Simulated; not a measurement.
# Lattice dynamics of Ca2BrCl (built on the sites of a database entry of CaCl), part 3 of 3

Wanted: phonon frequencies of Ca2BrCl (built on the sites of a database entry of CaCl) and what follows from them.

DFT LDA, scalar-relativistic, plane waves, PAW.

So far. Step 4 (Relaxing to small forces for the phonons): The largest force component left is 0.28 meV/Å and the pressure is 0.000 GPa, within the tolerances set. The cell now holds 26.44 Å³/atom. Step 5 (Linear response at the zone centre): Before it was imposed, the acoustic sum rule was missed by 2.5e-5 eV/Å². Small misses are needed for a sound result but don't prove that mesh and cutoff are converged. The relaxed cell has a = 3.662, c = 7.887 Å (conventional setting).

The structure was built from a prototype and need not be the compound's stable phase.

### 6. Phonons on a q mesh (continued)

The partial phonon density of states has structure finer than the step of the table below, so its rows give means over 5 cm⁻¹, whole bins alone (the curve runs from -10 to 252 cm⁻¹). Peaks (cm⁻¹: height): Br 77.5: 0.0404, 89.1: 0.0481, 127.0: 0.0253, 140.2: 0.0315; Ca 92.4: 0.0630, 117.1: 0.0575, 140.2: 0.0446, 176.6: 0.0396, 201.3: 0.0327, 217.8: 0.0424; Cl 110.5: 0.0229, 174.9: 0.0428, 184.8: 0.0311, 203.0: 0.0309, 217.8: 0.034.

Phonopy on the run's constants, 15x15x7 mesh, Gaussian sigma 2.0 cm-1. Interpolated from a 4×4×2 q mesh. Table of partial phonon density of states by wavenumber; means over each step; values in 1/cm⁻¹/cell:

| wavenumber (cm⁻¹) | Br | Ca | Cl |
| --- | --- | --- | --- |
| -5 | 2.3e-5 | 2.3e-5 | 9.5e-6 |
| 0 | 1.1e-4 | 1.2e-4 | 5.1e-5 |
| 5 | 2.2e-5 | 2.2e-5 | 8.3e-6 |
| 10 | 1.6e-4 | 1.6e-4 | 6.6e-5 |
| 15 | 9.3e-4 | 9.5e-4 | 4.0e-4 |
| 20 | 0.00114 | 0.00117 | 4.8e-4 |
| 25 | 0.00183 | 0.00194 | 7.5e-4 |
| 30 | 0.00456 | 0.00488 | 0.00178 |
| 35 | 0.00465 | 0.00512 | 0.00171 |
| 40 | 0.00655 | 0.00671 | 0.00221 |
| 45 | 0.00711 | 0.00711 | 0.00213 |
| 50 | 0.00874 | 0.00855 | 0.00232 |
| 55 | 0.0117 | 0.0112 | 0.00277 |
| 60 | 0.0160 | 0.0144 | 0.00332 |
| 65 | 0.0218 | 0.0212 | 0.00530 |
| 70 | 0.0324 | 0.0324 | 0.0110 |
| 75 | 0.0365 | 0.0334 | 0.0134 |
| 80 | 0.0384 | 0.0312 | 0.0126 |
| 85 | 0.0383 | 0.0362 | 0.0116 |
| 90 | 0.0469 | 0.0578 | 0.0135 |
| 95 | 0.0417 | 0.0547 | 0.0116 |
| 100 | 0.0315 | 0.0439 | 0.0109 |
| 105 | 0.0270 | 0.0416 | 0.0160 |
| 110 | 0.0232 | 0.0440 | 0.0220 |
| 115 | 0.0193 | 0.0529 | 0.0223 |
| 120 | 0.0180 | 0.0472 | 0.0192 |
| 125 | 0.0211 | 0.0425 | 0.0186 |
| 130 | 0.0198 | 0.0389 | 0.0158 |
| 135 | 0.0172 | 0.0345 | 0.00976 |
| 140 | 0.0283 | 0.0417 | 0.00939 |
| 145 | 0.0190 | 0.0324 | 0.00637 |
| 150 | 0.00752 | 0.0200 | 0.00453 |
| 155 | 0.00490 | 0.0204 | 0.00827 |
| 160 | 0.00339 | 0.0154 | 0.0129 |
| 165 | 0.00326 | 0.0179 | 0.0165 |
| 170 | 0.00498 | 0.0264 | 0.0290 |
| 175 | 0.00627 | 0.0357 | 0.0385 |
| 180 | 0.00584 | 0.0351 | 0.0251 |
| 185 | 0.00546 | 0.0351 | 0.0289 |
| 190 | 0.00381 | 0.0351 | 0.0241 |
| 195 | 0.00189 | 0.0220 | 0.0196 |
| 200 | 0.00211 | 0.0296 | 0.0267 |
| 205 | 0.00189 | 0.0263 | 0.0270 |
| 210 | 0.00146 | 0.0217 | 0.0219 |
| 215 | 0.00105 | 0.0309 | 0.0279 |
| 220 | 8.7e-4 | 0.0335 | 0.0240 |
| 225 | 5.9e-4 | 0.0190 | 0.00910 |
| 230 | 4.3e-4 | 0.0167 | 0.00581 |
| 235 | 1.7e-4 | 0.00933 | 0.00256 |
| 240 | 9.7e-6 | 6.1e-4 | 1.5e-4 |
| 245 | 0 | 5.0e-7 | 1.0e-7 |

Symmetry leaves 12 wavevectors to solve. The lowest mode among them, the acoustic zeros apart, lies at q = (0, 0.25, -0.5) and is real, 39.0 cm⁻¹.

### 7. Isotope substitution, element Br, natural mass 79.904 amu

An isotope changes the mass and not the force constants, so no new electronic calculation is needed; the shifts show which modes move this element.

The same force constants with the mass of Br changed from 79.904 to 80.916 u (phonopy, no LO-TO term). Both lists are sorted by frequency; levels can cross, so a row need not hold one and the same mode. Modes under 3 cm⁻¹ are left out. Isotope shifts, by row, the first 40 of 45 rows:

| q | rank | natural mass (cm⁻¹) | changed mass (cm⁻¹) |
| --- | --- | --- | --- |
| 0 0 0 | 4 | 75.85 | 75.74 |
| 0 0 0 | 5 | 75.85 | 75.74 |
| 0 0 0 | 6 | 107.2 | 107 |
| 0 0 0 | 7 | 127.4 | 127.4 |
| 0 0 0 | 8 | 136.9 | 136.6 |
| 0 0 0 | 9 | 136.9 | 136.6 |
| 0 0 0 | 10 | 198 | 197.8 |
| 0 0 0 | 11 | 203.4 | 203.4 |
| 0 0 0 | 12 | 203.4 | 203.4 |
| 0 0 -0.5 | 1 | 40.05 | 39.91 |
| 0 0 -0.5 | 2 | 40.05 | 39.91 |
| 0 0 -0.5 | 3 | 58.01 | 57.87 |
| 0 0 -0.5 | 4 | 59.39 | 59.35 |
| 0 0 -0.5 | 5 | 59.39 | 59.35 |
| 0 0 -0.5 | 6 | 85.57 | 85.37 |
| 0 0 -0.5 | 7 | 139.5 | 139.2 |
| 0 0 -0.5 | 8 | 139.5 | 139.2 |
| 0 0 -0.5 | 9 | 146.2 | 146.2 |
| 0 0 -0.5 | 10 | 181.8 | 181.5 |
| 0 0 -0.5 | 11 | 203 | 203 |
| 0 0 -0.5 | 12 | 203 | 203 |
| 0 0.25 0 | 1 | 51.25 | 51.1 |
| 0 0.25 0 | 2 | 53.08 | 52.9 |
| 0 0.25 0 | 3 | 70.7 | 70.55 |
| 0 0.25 0 | 4 | 89.88 | 89.65 |
| 0 0.25 0 | 5 | 91.95 | 91.89 |
| 0 0.25 0 | 6 | 110.5 | 110.3 |
| 0 0.25 0 | 7 | 124.3 | 124 |
| 0 0.25 0 | 8 | 140 | 139.7 |
| 0 0.25 0 | 9 | 166.3 | 166.3 |
| 0 0.25 0 | 10 | 185.3 | 185.1 |
| 0 0.25 0 | 11 | 187.9 | 187.9 |
| 0 0.25 0 | 12 | 219.9 | 219.8 |
| 0 0.25 -0.5 | 1 | 39.01 | 38.92 |
| 0 0.25 -0.5 | 2 | 59.62 | 59.38 |
| 0 0.25 -0.5 | 3 | 75.27 | 74.99 |
| 0 0.25 -0.5 | 4 | 84.6 | 84.6 |
| 0 0.25 -0.5 | 5 | 101.8 | 101.6 |
| 0 0.25 -0.5 | 6 | 106.2 | 106.1 |
| 0 0.25 -0.5 | 7 | 126.9 | 126.6 |

A mode of this element alone would shift by -0.63 %. The highest zone-centre frequency without the field goes from 203.4 to 203.4 cm⁻¹ (-0.0 %). The product of the frequency ratios over all optical modes at Γ is 0.989; the product rule, (m/m′)^(3k/2) (M′/M)^(3/2) with k = 1 such atoms and M the mass of the cell, gives 0.989.

### 8. Another isotope, element Ca, natural mass 40.078 amu

The same for Ca, from 40.08 to 47.95 u.

A mode of this element alone would shift by -8.58 %. The highest zone-centre frequency without the field goes from 203.4 to 196.4 cm⁻¹ (-3.5 %). The product of the frequency ratios over all optical modes at Γ is 0.656; the product rule, (m/m′)^(3k/2) (M′/M)^(3/2) with k = 2 such atoms and M the mass of the cell, gives 0.656.

### 9. Another isotope, element Cl, natural mass 35.45 amu

The same for Cl, from 35.45 to 36.97 u.

A mode of this element alone would shift by -2.07 %. The highest zone-centre frequency without the field goes from 203.4 to 201.0 cm⁻¹ (-1.2 %). The product of the frequency ratios over all optical modes at Γ is 0.950; the product rule, (m/m′)^(3k/2) (M′/M)^(3/2) with k = 1 such atoms and M the mass of the cell, gives 0.950.

### 10. Results

```yaml
space_group_after_relaxation_within_0p01_a: P4mm
volume_per_atom: 26.4 Å³
electronic_character: no gap on this mesh
highest_optical_mode_at_the_zone_centre_no_lo_to_term: 203 cm⁻¹
lowest_optical_zone_centre_mode: 75.8 cm⁻¹
lowest_mode_on_the_q_mesh_acoustic_modes_at_gamma_apart: 39.0 cm⁻¹
highest_frequency_on_the_path_or_at_a_solved_wavevector: 236 cm⁻¹
imaginary_modes_on_the_4x4x2_q_mesh: none
```

In words: The structure is a minimum as far as tested: no mode is imaginary at the 12 irreducible wavevectors of the 4×4×2 mesh, and the softest away from the acoustic zeros lies at 39 cm⁻¹. The optical modes at Γ span 76 to 203 cm⁻¹. With no gap, or one that is small against the smearing, the frequencies hang on the k mesh and the smearing, most of all near Kohn anomalies. A phonon run warned that its eigensolver left some bands unconverged in a pass. The starting cell was built on a prototype and not taken from a measurement, so the phase need not exist. These are harmonic frequencies at zero temperature: anharmonic shifts, linewidths and thermal expansion are left out.

Wall times in the study that this comes from, which may hold more runs than are used here (LDA, Ca2BrCl, 4 atoms, cutoff 420 eV), all on 8 threads of AMD EPYC 7R43 (Zen 3), shared host:

| run | k-mesh | q-mesh | runs | wall time |
| --- | --- | --- | --- | --- |
| SCF | 6×6×4 | – | 1 | 2 s |
| cell relaxation | 6×6×4 | – | 1 | 9.8 s |
| cell relaxation | 12×12×6 | – | 2 | 20 to 21 s each |
| DFPT phonons | 12×12×6 | – | 1 | 39 s |
| DFPT phonons | 12×12×6 | 4×4×2 | 1 | 11 min |

[Logs are printed without paths, hosts, clocks, repeated set-up lines and the standing remarks that a program may print on its own settings, such as how far it seeks lower states.]

[Hosts, paths, dates, database ids (printed as entryN), source tags and the programs' standing remarks are cut or masked in the printed files.]
